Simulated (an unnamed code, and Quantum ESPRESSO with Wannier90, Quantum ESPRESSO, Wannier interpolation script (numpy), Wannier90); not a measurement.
**free-standing triangular Ru monolayer, spacing 2.74 A in the unnamed code and in Quantum ESPRESSO with Wannier90**

The same cell of free-standing triangular Ru monolayer, spacing 2.74 A goes through two programs. Which numbers are robust?

Program: unnamed code, and Quantum ESPRESSO with Wannier90. Level of theory: PBE, plane waves, spinors with spin–orbit coupling; Wannier interpolation. Results are calculated unless marked as measured.

## 1. The starting structure

The cell holds 1 atom: 1 Ru. Cell: a = 2.740 Å, b = 2.740 Å, c = 14.000 Å, α = 90.0°, β = 90.0°, γ = 120.0°. model lattice. Vacuum lies along c.

 

## 2. The state with spin–orbit coupling, the unnamed code

Without spin–orbit coupling the anomalous Hall conductivity of a collinear magnet vanishes, so the run uses two-component states. It also sets the energy scale for the windows of the Wannier step. With the coupling on, the direction of the moments lowers the symmetry and decides which components may be finite. A path through the zone is solved too, as a test for the model.

Starting order: parallel moments, majority spin along (0.00, 0.00, 1.00).

input.yaml

```yaml
crystal:
  lattice:
    - [2.74, 0.0, 0.0]
    - [-1.37, 2.37291, 0.0]
    - [0.0, 0.0, 14.0]
  atoms:
    - { symbol: Ru, position: [0.0, 0.0, 0.5], spin: 1.5, spin_axis: [0.0, 0.0, 1.0] }
kpoints:
  mp_grid: { grid: [9, 9, 1] }
  band_path:
    path:
      - [0.0, 0.0, 0.0]
      - [0.4999999689, 4.15e-08, 0.0]
      - [0.3333333126, 0.3333333955, 0.0]
      - [0.0, 0.0, 0.0]
    npoints: 15
scf:
  occupations: { method: fermi_dirac, width: 0.05 }
  n_extra_bands: 12
  max_iter: 120
hamiltonian:
  xc: pbe
  pseudopotentials: { kind: nc_fr }
magnetization:
  noncollinear: true
  spin_orbit: true
basis:
  ecutwfc: 910.0
output:
  write_bands: true
  eigenvalues: true
checkpoint:
  write: ck
```

Run with:

```bash
> dft run input.yaml --threads 2 --pin off --max-ram 6144MiB --backend cpu --events-out ev --progress --plain --runs-dir out
```

Numbers of over 12 decimals in the logs are rounded to 6 here.

What it wrote:

```text
Warning: basis.ecutwfc = 910 eV is below the records' recommended 1142.878222 eV, and the density's cutoff is lower with it unless basis.ecutrho_ratio is high enough to keep the records' density cutoff: compare with a run at a higher cutoff
scf.n_extra_bands = 12 over 16 filled bands (N_el = 16.0): the run solves 28 bands
Engine: dft, aarch64-unknown-linux-gnu
Pseudopotentials: kind: nc_fr
[...]
k-point 0: bands = [... 12 lower, -2.6302, -1.9881, -1.7025, -1.6865, -0.8064, -0.6770, 0.1307, 0.6116, ... 8 higher]
  k-point 1: bands = [... 12 lower, -2.4092, -2.1276, -1.7515, -1.4838, -1.4051, -0.8088, -0.4983, 0.6130, ... 8 higher]
  k-point 2: bands = [... 12 lower, -2.5004, -2.1941, -1.6092, -1.5001, -1.1539, -0.8593, -0.5486, 0.4068, ... 8 higher]
  k-point 11: bands = [... 12 lower, -2.2192, -2.1336, -1.9576, -1.7746, -1.7564, 0.1401, 7.4254, 7.4403, ... 8 higher]
[key lines of the parts left out:]
SCF converged after 13 iterations
Magnetization: |M| = 1.9345 μB,  M = (-0.0000, -0.0000, +1.9345) μB
Free energy (F): -2747.925583 eV
Fermi energy:    -0.845653 eV
```

Wall time 42 s (2 threads of Arm Neoverse V1, shared host); peak memory 0.65 GiB.

Numbers from this step:

```
Fermi energy  : -0.8457 eV
magnetization : 1.934 μB
```

The run ends ferromagnetic, in the typed pattern.

The cutoff lies under the one recommended for these potentials, to save time; total energies need not be converged at it.

## 3. Overlaps and projections

The dense sums are done on a tight-binding model made from this coarse mesh. The frozen window covers the Fermi energy, where the model has to be best; the outer window reaches high to give the trial orbitals states to project on.

Trial orbitals: Ru 5s, Ru 5p and Ru 4d (18 spinor functions). The windows are counted from the Fermi energy of the run before: outer to 38.0 eV above it, frozen to 3.0 eV.

input.yaml, the sections that differ from step 2:

```yaml
kpoints:
  mp_grid: { grid: [9, 9, 1] }
checkpoint:
  read: ck
  post_process_only: true
output:
  wannier:
    kmesh: [6, 6, 1]
    projections:
      - { species: Ru, l: s, shell: 5 }
      - { species: Ru, l: p, shell: 5 }
      - { species: Ru, l: d, shell: 4 }
    seedname: w
    disentanglement:
      window: [-6.23, 37.15]
      frozen_window: [-6.23, 2.15]
      conv_tol: 1.0e-07
      mix: 0.5
    minimise: true
    conv_tol: 1.0e-05
    max_iter: 1500
    write_tb: true
    ahc: { kmesh: [18, 18, 1], sigma_tolerance_s_per_cm: 25.0 }
# crystal, scf, hamiltonian, magnetization, basis: as in step 2
```

What it wrote:

```text
[...]
Ru: the file doesn't list 5p, so it is added from the neutral free atom
[...]
Crystal: 1 atoms, lattice volume = 91.025 Å³
Basis set: ecut = 910 eV, 5685 PW (Γ)
Bands: 28, of which v1, the nominal top of the filled ones, is band 16 counted from 1 (15 counted from 0)
Symmetry: 12 space group operations + 12 with time reversal
[...]
k-points: 12 of 81 (time reversal used)
[...]
k-point 2: bands = [... 12 lower, -2.5004, -2.1941, -1.6092, -1.5001, -1.1539, -0.8593, -0.5486, 0.4068, ... 8 higher]
  k-point 11: bands = [... 12 lower, -2.2192, -2.1336, -1.9576, -1.7746, -1.7564, 0.1401, 7.4254, 7.4403, ... 8 higher]
Wannier search: line search 1 of at most 1500: gauge-dependent spread (as the search counts it) 10.7751910 Å², largest recent change 3.0e0 Å² and fall left 1.1e-1 Å² against conv_tol 1.0e-5 Å², 0 stops escaped
[key lines of the parts left out:]
Magnetization: |M| = 1.9345 μB,  M = (-0.0000, -0.0000, +1.9345) μB
Free energy (F): -2747.925583 eV
Fermi energy:    -0.845653 eV
```

Run time: 6.7 min. Hardware: 2 threads; peak memory 1.9 GiB; 13 min of CPU time.

Numbers from this step:

```yaml
gauge_invariant_spread: 16.64 Å²
total_spread: 21.01 Å²
line_searches_of_the_spread: 64
subspace_iterations: 130
mean_miss_of_frozen_states_between_mesh_points: 0.01977 eV
```

## 4. Sums over the zone

Now the model is summed over the zone. Several meshes show the convergence; the finer ones use the symmetry of the state to skip equivalent points.

A script picks the subspace from the projections, lowers the spread by a short descent, and takes spin and orbital operators from the orthonormalised projections. Pairs of states closer than 0.02 eV are damped in the spin and orbital sums (the key broadening serves the optics alone). Meshes are rounded to multiples of the Wannier mesh, and the results are averaged over the point group, which imposes its zeros and equalities. The tops of the windows are set anew from the energies on the Wannier mesh. The key l_leaves_out drops the listed p shells from the orbital operator. The cell holds 14.0 Å along the normal, vacuum included. Logs give S/cm of that cell; tables and results give the sheet's conductance, and components with a current or field along the normal have no meaning. The axis is that of the majority spin, which the programs print as a positive magnetization.

berry.in

```
seed = w
model = projections
fermi_energy = -0.84565
temperature = 100
threads = 2
electrons = 8
moments = -0.000 -0.000 1.476
meshes = 66 66 1  150 150 1  222 222 1
reduce_mesh = true
outer_window = -6.23 36.67
frozen_window = -6.23 2.15
subspace_iterations = 15
spread_steps = 150
start = atomic
l_leaves_out = 2  # p shells of the metals
broadening = 0.2
plane = -0.5 -0.5 -0.0  1 0 0  0 1 0
plane_points = 61
node_window = 0.2
node_mesh = 14
tight_binding_limit = true
bands_file = bands.tsv
path = 0 0 0  0.49999997 4.15e-08 0  0.33333331 0.3333334 0  0 0 0
check_window = 1.5
```

Run with:

```bash
> python berry.py berry.in
```

What it wrote:

```text
Wannier interpolation of Berry-phase quantities

 bands 126, functions 18, k-points 36 (6 6 1), neighbours 8
 states in the outer window: 90 to 117; frozen: 10 to 14
 subspace: Omega_I = 16.4142 A^2 after 15 iterations; least singular value of the projections 4.85e-02; spread descent 150 steps; share on the trial orbitals 0.9372
 total spread 23.2943 A^2
   n      centre (A)                     spread (A^2)
   1    0.0236    0.0324    5.9745     1.4633
   2   -0.1087   -0.0288    5.9901     1.3070
   3    0.0217    0.0298    8.0255     1.4588
   4   -0.1013   -0.0269    8.0110     1.3049
   5   -0.0744    0.0012    6.9995     2.2382
   6    0.3591   -0.0032    6.9972     2.2018
[...]
sums are averaged over 24 operations of the point group (12 with time reversal)
 Fermi level of the model for 8 electrons at 100 K: -0.8658 eV (-20 meV from the typed one)

 bands on the path within 1.5 eV of the Fermi level: miss against the run's own, r.m.s. 23.3 meV, largest 203 meV (559 levels)
 model ready after 7 s

 anomalous Hall conductivity at the Fermi level (S/cm)
   mesh            T = 0: yz          zx          xy    |  T: yz          zx          xy       seconds   points summed
   66   66    1          0.0         0.0        -1.0  |         0.0         0.0        30.3       1.5      4356
  150  150    1          0.0         0.0        50.9  |         0.0         0.0         9.5       0.8      2340
  222  222    1          0.0         0.0        14.6  |         0.0         0.0        16.2       1.7      4788
 mesh 66 66 1: spin Hall z:xy x:yz y:zx     165.9     -10.1       0.9; orbital    1194.6    -329.3    -172.2; Nernst   0.000   0.000   1.897
 mesh 150 150 1: spin Hall z:xy x:yz y:zx     161.9     -10.3       0.7; orbital    1175.5    -329.2    -171.6; Nernst   0.000   0.000   1.620
 mesh 222 222 1: spin Hall z:xy x:yz y:zx     162.0     -10.3       0.7; orbital    1176.7    -329.2    -169.6; Nernst   0.000   0.000   1.501
 without the off-diagonal position elements, mesh 150 150 1, at T:         0.0         0.0        10.7
 largest part removed by the averaging on the shifted mesh 66 66 1 (noise of model and mesh): ahc 0, shc 18, ohc 11

 at the Fermi level, T = 100 K: states below 8.000, density of states 2.615 /eV a cell
 anomalous Nernst conductivity yz zx xy (A/(m K)):     0.000     0.000     1.501
 plasma energies xx yy zz (eV):    4.937    4.937    0.000
 spin moment of the model (muB):    0.000    0.000    1.867
 orbital moment about the atoms (muB):   0.0000   0.0000   0.0658
 spin Hall conductivity ((hbar/e) S/cm); rows current, columns field
   x         0.0        0.0        0.0
             0.0        0.0      -10.3
             0.0       -0.7        0.0
   y         0.0        0.0       10.3
             0.0        0.0        0.0
             0.7        0.0        0.0
   z         0.0      162.0        0.0
          -162.0        0.0        0.0
             0.0        0.0        0.0
 orbital (atom-centred) Hall conductivity ((hbar/e) S/cm); rows current, columns field
   x         0.0        0.0        0.0
             0.0        0.0     -329.2
             0.0      169.6        0.0
   y         0.0        0.0      329.2
             0.0        0.0        0.0
          -169.6        0.0        0.0
   z         0.0     1176.7        0.0
         -1176.7        0.0        0.0
             0.0        0.0        0.0
[...]
curvature map on 61 x 61 points: largest |Omega| x y z (A^2)        0.9        0.6       91.1

 touching points of neighbouring bands within 0.2 eV: 3 found (1 s; the search isn't exhaustive)
    k (fractional)              lower band  E-EF (eV)  Chern number
   0.3611   0.4672   0.0000        8       0.185 line or unresolved
  -0.4269  -0.2071   0.0000        8      -0.096 line or unresolved
   0.0028  -0.1424   0.0000       10       0.022 line or unresolved

 done after 13 s
```

It took 14 s on 2 threads; peak memory 0.38 GiB; 18 s of CPU time.

Counting electrons on the dense mesh moves the Fermi energy by -20 meV from the typed one; the mesh and smearing of the self-consistent run and the miss of the model all enter. All sums of the script use the moved value.

The model follows the run's bands within 1.5 eV of the Fermi energy to 23 meV r.m.s. and 203 meV at worst, inside the 50 and 400 meV that were set as limits.

On the meshes from coarse to fine the Hall conductance at 100 K reads 0.109, 0.034 and 0.059 e²/h. The value is small, and the last step changes it by about 0.02.

On the meshes from coarse to fine the spin Hall component z:xy at 100 K reads 0.600, 0.585 and 0.585 (hbar/e) e²/h. The last step changes it by under 1 %, so at the Fermi energy the sum has settled for this model.

T = 100 K, mesh [222, 222, 1]. Anomalous Hall conductivity, xy against shift of the Fermi energy, zero at the neutral filling:

```tsv
shift of the Fermi energy (eV)	anomalous Hall conductivity, xy (e²/h)
-1.50	-0.302
-1.40	0.269
-1.30	0.712
-1.20	-0.48
-1.10	-0.449
-1.00	-1.56
-0.90	-0.225
-0.80	-1.68
-0.65	-2.72
-0.55	-0.825
-0.45	-0.918
-0.35	-2.02
-0.25	-1.42
-0.15	-1.13
-0.05	0.538
0.00	0.059
0.05	-0.771
0.15	-0.385
0.25	-0.207
0.35	-0.241
0.45	-0.286
0.55	-0.356
0.65	-0.494
0.80	-1.29
0.90	-2.93
1.00	-1.32
1.10	-1.50
1.20	-0.794
1.30	-0.293
1.40	0.103
1.50	0.681
```

T = 100 K, mesh [222, 222, 1]. The spin Hall conductivity, z:xy by shift of the Fermi energy, zero at the neutral filling:

```tsv
shift of the Fermi energy (eV)	spin Hall conductivity, z:xy ((hbar/e) e²/h)
-1.50	0.35
-1.35	0.433
-1.20	0.094
-1.05	-0.572
-0.95	-0.467
-0.80	-0.024
-0.65	0.279
-0.50	0.291
-0.35	-0.111
-0.20	0.325
-0.05	0.608
0.00	0.585
0.05	0.553
0.20	0.142
0.35	0.179
0.50	0.244
0.65	0.357
0.80	0.679
0.95	1.84
1.05	1.16
1.20	0.702
1.35	0.569
1.50	0.751
```

## 5. The state with spin–orbit coupling, Quantum ESPRESSO

The second program starts from the same cell and the same pattern of moments (typed as fractions of the valence charge, somewhat larger).

Starting order: parallel moments, majority spin along (0.00, 0.00, 1.00).

scf.in

```
&control
  calculation = 'scf', prefix = 'w', outdir = './tmp', pseudo_dir = './pseudo'
/
&system
  ibrav = 0, nat = 1, ntyp = 1
  ecutwfc = 71
  occupations = 'smearing', smearing = 'fd', degauss = 0.003675
  nbnd = 29
  noncolin = .true., lspinorb = .true.
  starting_magnetization(1) = 0.141, angle1(1) = 0.0000, angle2(1) = 0.0000
/
&electrons
  conv_thr = 1e-09, mixing_beta = 0.4, mixing_mode = 'plain', electron_maxstep = 100
/
CELL_PARAMETERS angstrom
 2.74000000 0.00000000 0.00000000
 -1.37000000 2.37291000 0.00000000
 0.00000000 0.00000000 14.00000000
ATOMIC_SPECIES
 Ru 1.0 Ru.upf
ATOMIC_POSITIONS crystal
 Ru 0.00000000 0.00000000 0.50000000
K_POINTS automatic
 9 9 1 0 0 0
```

Run with:

```bash
> OMP_NUM_THREADS=1 mpirun -n 2 pw.x -nk 2 -in scf.in > scf.out
```

What it wrote:

```text
[excerpt: banner, timings and solver notes left out]
Program PWSCF v.7.5 starts
     bravais-lattice index     =            0
     lattice parameter (alat)  =       5.1778  a.u.
     unit-cell volume          =     614.2660 (a.u.)^3
     number of atoms/cell      =            1
     number of atomic types    =            1
     number of electrons       =        16.00
     number of Kohn-Sham states=           29
[...]
Called by *egterg:
     Called by h_psi:
     General routines
     Parallel routines
=------------------------------------------------------------------------------=
   JOB DONE.
=------------------------------------------------------------------------------=
=------------------------------------------------------------------------------=
   JOB DONE.
=------------------------------------------------------------------------------=
[key lines of the parts left out:]
total magnetization       =     0.00    -0.00     1.94 Bohr mag/cell
!    total energy              =    -201.97084044 Ry
the Fermi energy is    -0.8560 ev
convergence has been achieved in  11 iterations
```

This step gave:

* Fermi energy: -0.856 eV
* magnetization: 0, 0, 1.94 μB
* absolute magnetization: 1.95 μB

The run ends ferromagnetic, in the typed pattern.

## 6. States on the Wannier mesh

This interface needs every point of a uniform mesh, without symmetry, and many empty states for the outer window.

nscf.in

```
&control
  calculation = 'nscf', prefix = 'w', outdir = './tmp', pseudo_dir = './pseudo', verbosity = 'low'
/
&system
  ibrav = 0, nat = 1, ntyp = 1
  ecutwfc = 71
  occupations = 'smearing', smearing = 'fd', degauss = 0.003675
  nbnd = 89
  noncolin = .true., lspinorb = .true.
  starting_magnetization(1) = 0.141, angle1(1) = 0.0000, angle2(1) = 0.0000
  nosym = .true., noinv = .true.
/
&electrons
  conv_thr = 1e-09, mixing_beta = 0.4, mixing_mode = 'plain', electron_maxstep = 100, diago_full_acc = .true.
/
CELL_PARAMETERS angstrom
 2.74000000 0.00000000 0.00000000
 -1.37000000 2.37291000 0.00000000
 0.00000000 0.00000000 14.00000000
ATOMIC_SPECIES
 Ru 1.0 Ru.upf
ATOMIC_POSITIONS crystal
 Ru 0.00000000 0.00000000 0.50000000
K_POINTS crystal
36
 0.0000000000 0.0000000000 0.0000000000 0.02777778
 0.0000000000 0.1666666667 0.0000000000 0.02777778
 0.0000000000 0.3333333333 0.0000000000 0.02777778
 ... (the rest of the uniform mesh)
```

Run with:

```bash
> OMP_NUM_THREADS=1 mpirun -n 2 pw.x -nk 2 -in nscf.in > nscf.out
```

What it wrote:

```text
[excerpt: banner, timings and solver notes left out]
[banner, memory and clock lines left out]
     bravais-lattice index     =            0
     lattice parameter (alat)  =       5.1778  a.u.
     unit-cell volume          =     614.2660 (a.u.)^3
     number of atoms/cell      =            1
     number of atomic types    =            1
     number of electrons       =        16.00
     number of Kohn-Sham states=           89
     kinetic-energy cutoff     =      71.0000  Ry
     charge density cutoff     =     284.0000  Ry
[...]
22.1509  22.4106  22.6824  22.8805  22.9784  23.3638  23.4516  23.5747
    24.5553  24.7353  24.8197  25.0478  25.1998  25.5264  26.4621  27.1440
    27.8057  27.9768  28.0800  28.4020  29.1758  29.3248  29.7127  29.7682
    30.0184  30.2652  30.7364  31.1235  31.1435  31.1920  31.3621  31.6255
    31.7134
     the Fermi energy is    -0.8693 ev
     (compare with:    -0.8560 eV, computed in scf)
     XML data file, pseudopotentials, collected wavefunctions
```

## 7. Overlaps, projections and spin matrices

Overlaps between neighbouring points give spreads and the position operator; the spin matrices serve the spin current.

pw2wan.in

```
&inputpp
  outdir = './tmp', prefix = 'w', seedname = 'w'
  write_mmn = .true., write_amn = .true., write_spn = .true., spn_formatted = .true.
/
```

Run with:

```bash
> OMP_NUM_THREADS=1 mpirun -n 2 pw2wannier90.x -in pw2wan.in > pw2wannier90.out
```

What it wrote:

```text
[excerpt: banner, timings and solver notes left out]
[banner, memory and clock lines left out]
     Reading nscf_save data
     ./tmp/w.save/
     IMPORTANT: XC functional enforced from input :
     Exchange-correlation= PBE
                           (   1   4   3   4   0   0   0)
     Any further DFT definition will be discarded
     Please, verify this is what you really want
     Reading collected, re-writing distributed wavefunctions
      Spin CASE ( non-collinear )
  Wannier mode is: standalone
  -----------------
  *** Reading nnkp
  -----------------
[...]
0.000000    0.000000    2.554745  1  1  1    1.000000
[... cut ...]
  *** Compute  A projections
  Number of local k points =       36
  AMN calculated
  ---------------
  *** Compute  M
  ---------------
  Number of local k points =       36
  MMN calculated
  ------------------
  *** Compute  Spin
  ------------------
  Number of local k points =       36
  SPIN calculated
  *** Orbital terms are not computed
  *** SHC terms are not computed
  ----------------
  *** Write bands
  ----------------
  *** Plot info is not printed
  *** Parity info is not printed
  ------------
  *** Stop pp
  ------------
     Internal routines:
     Internal routines:
```

[end of part 1 of 2]

[Logs and program files are shortened in this print: banners, set-up blocks, solver, clock and traceback lines can be left out without a mark of their own.]

[Logs are printed without paths, hosts, clocks, repeated set-up lines and the standing remarks that a program may print on its own settings, such as how far it seeks lower states.]

[Hosts, paths, dates, database ids (printed as entryN), source tags and the programs' standing remarks are cut or masked in the printed files.]

[Where a cell is said to come from a database of computed structures, the database is the Materials Project.]

[Lattice constants of own cells that a recipe calls measured were typed without a cited source.]
